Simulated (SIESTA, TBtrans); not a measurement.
# 17 atomic layers of Ge(001), Ge-terminated, between Pt(100) leads (relaxed at zero bias, lead layers held): electron transport, part 3 of 3

Which level of theory is enough for the transmission of 17 atomic layers of Ge(001), Ge-terminated, between Pt(100) leads (relaxed at zero bias, lead layers held)? The current runs along the third cell vector; the first and last atoms are layers of the leads.

SIESTA 5.4.2 and TBtrans 5.4.2; PBE, numerical atomic orbitals (DZP), PseudoDojo norm-conserving files converted to PSML; other levels are named step by step (the session's first sound run).

So far, conductance (G₀): step 5 (T(E) at 0 V, case PBE, DZP, periodic) 0.0661. Also open channels of the lead: step 5 4.12.

### Step 7. Transmission at zero bias, case basis SZP

This step: PBE, numerical atomic orbitals (SZP), PseudoDojo norm-conserving files converted to PSML; Hamiltonian of the periodic cell between leads' self-energies (TBtrans 5.4.2).

Input file TBT.fdf:

```
TS.Voltage 0 eV
TBT.HS DEV.TSHS
%block TBT.k
  14 0 0 0.0
  0 14 0 0.0
  0 0 1 0.0
%endblock TBT.k
%block TBT.Contour.line
  from -1.02 eV to 1.02 eV
  delta 0.04 eV
  method mid-rule
%endblock TBT.Contour.line
TBT.T.Bulk true
TBT.DOS.Gf true
TBT.T.Eig 0
TBT.Elecs.Eta 0.0001 eV
%include DEV.fdf
```

The run is started by

```
$ OMP_NUM_THREADS=1 mpirun -n 4 tbtrans TBT.fdf > szp.tbt0.out
```

The log of the run:

```text
[set-up: chosen lines alone; mixer, timer, moment and ruler lines and repeats of a warning are left out throughout]
                           *  WELCOME TO TBtrans  *
reinit: Reading from file TBT.fdf
reinit: System Label: DEV
tbt: Number of transport k-points = 100
tbt: Electronic temperature (reference)             =  300.0000 K
tbt: No applied bias
tbt:           >> Electrodes <<
tbt: >> Left
tbt:   Chemical shift                               =    0.000000 eV
tbt:   Electronic temperature                       =  300.000000 K
[...]
tbt:   Electronic temperature                       =  300.000000 K
tbt:   Electrode self-energy imaginary Eta          =  0.1000E-03 eV
ts:              >> TBtrans contour <<
 Left principal cell is perfect!
 Right principal cell is perfect!
Region (27): [A]-device
  [ 9 -- 35 ]
  [ 1 -- 8 ]
  [ 9 -- 14 ]
  [ 36 -- 43 ]
  [ 29 -- 35 ]
Region (6): [TRI] device region
tbt: [memory] sum of electrode and sparse: 11.521 MB
tbt: Estimated file size of DEV.TBT.nc: 11.274 MB
[...]
Currents (ensure entire Fermi function window):
Left -> Right, V [V] / I [A]:  0.00000     V /  0.00000     A
Left -> Right, V [V] / P [W]:  0.00000     V /  0.00000     W
```

It took 4.1 min on 4 MPI ranks of Intel Xeon Platinum 8259CL at 2.50GHz (Skylake/Cascade Lake), shared host; peak memory 0.23 GiB.

This step gave:

- transmission at the Fermi level: 0.05815
- open channels of the lead: 4.175
- conductance: 0.05825 G₀
- conductance per area: 2.86e13 S/m²

One spin. Table of transmission by energy, zero at the Fermi level:

energy (eV), transmission and a bar from the least value:
```
   -1.000      0.247 ##############################
   -0.960      0.218 ##########################
   -0.880      0.200 ########################
   -0.840      0.211 #########################
   -0.800      0.206 ########################
   -0.720      0.200 ########################
   -0.680      0.174 ####################
   -0.640      0.165 ###################
   -0.560      0.125 #############
   -0.520      0.109 ###########
   -0.440      0.066 #####
   -0.400      0.080 #######
   -0.360      0.059 ####
   -0.280      0.072 ######
   -0.240      0.062 #####
   -0.200      0.060 ####
   -0.120      0.075 #######
   -0.080      0.070 ######
   -0.040      0.053 ###
    0.000      0.058 ####
    0.040      0.064 #####
    0.080      0.046 ###
    0.120      0.051 ###
    0.200      0.040 ##
    0.240      0.045 ##
    0.280      0.032 #
    0.360      0.027 
    0.400      0.031 #
    0.440      0.038 #
    0.520      0.059 ####
    0.560      0.072 ######
    0.640      0.093 #########
    0.680      0.111 ###########
    0.720      0.102 ##########
    0.800      0.124 #############
    0.840      0.155 #################
    0.880      0.174 ####################
    0.960      0.202 ########################
    1.000      0.228 ###########################
```

The conductance is 0.0582 G0, 12 % under that of the case PBE, DZP, periodic. Per area that is a resistance of 0.0349 Ω µm².

### Step 8. Levels compared

This step: transmission of one junction over levels of basis, functional and code, with cost (SIESTA post-processed).

The levels are set side by side. They share one geometry, unless a row names other leads, so they differ by the settings that each row names.

Times from shared hosts. Ladder, by row:

```csv
level,program,"T at E_F, sum over listed spins",conductance (G0),r.m.s. of T(E) from the first row,"core-minutes, all zero-bias steps"
"PBE, DZP, periodic",TBtrans,0.06742,0.06609,0,213.3
basis SZP,TBtrans,0.05815,0.05825,0.01139,92.37
```

1e-10 stands for smaller values and for energies where a level's lead has no channel. Table of transmission by energy, zero at the Fermi level:

```csv
energy (eV),"PBE, DZP, periodic",basis SZP
-1.000,0.241,0.247
-0.920,0.229,0.212
-0.800,0.213,0.206
-0.760,0.238,0.215
-0.720,0.208,0.200
-0.600,0.177,0.167
-0.520,0.124,0.109
-0.440,0.0715,0.0660
-0.320,0.0583,0.0521
-0.240,0.0683,0.0621
-0.160,0.0649,0.0638
-0.080,0.0786,0.0697
-0.040,0.0612,0.0529
0.000,0.0674,0.0581
0.040,0.0688,0.0639
0.160,0.0556,0.0501
0.240,0.0446,0.0455
0.320,0.0328,0.0277
0.440,0.0458,0.0383
0.520,0.0690,0.0589
0.600,0.100,0.0935
0.720,0.108,0.102
0.800,0.141,0.124
0.920,0.201,0.183
1.000,0.263,0.228
```

### Step 9. Summary of results

```yaml
conductance_pbe_dzp_periodic: 0.0661 G₀
conductance_basis_szp: 0.0582 G₀
largest_force_component_left_on_a_free_atom_in_the_relaxation_shown_at_its_settings: 0.0849 eV/Å
```

**Reading.** The conductance is 0.0661 G0 by PBE, DZP, periodic and spans 0.0582 (basis SZP) to 0.0661 G0 (PBE, DZP, periodic) over the 2 levels of the ladder counted here; side tests aren't counted. So the choice hardly matters here. In the case PBE, DZP, periodic the junction passes 1.6 % of what the lead's channels allow. Among rungs that give a conductance the cost spans 92 to 213 core-minutes on shared hosts, where costs within about 30 % count as alike and the number of cycles enters too; no other level comes within 10 % of the conductance by PBE, DZP, periodic. In the case basis SZP T(E) doesn't run one way near the Fermi level; it lies from 0.046 to 0.070 within 0.08 eV. The transverse mesh and the energy step were not refined, so the conductance is not shown to be converged. The barrier is strained to the lead's lattice, with one termination and registry; semilocal functionals give it too small a gap. Spin-orbit coupling is left out. Of the session's 8 records, 1 is not shown: repeated electrode runs and relaxations, cycles of the same form as earlier ones, some side tests of settings, or summaries that rest on unsound runs.

[Logs are printed without paths, hosts, clocks, repeated set-up lines and the standing remarks that a program may print on its own settings, such as how far it seeks lower states.]

[Hosts, paths, dates, database ids (printed as entryN), source tags and the programs' standing remarks are cut or masked in the printed files.]

[The hand estimate by Mott's formula is printed only where it lies within 25 % of the full integral.]
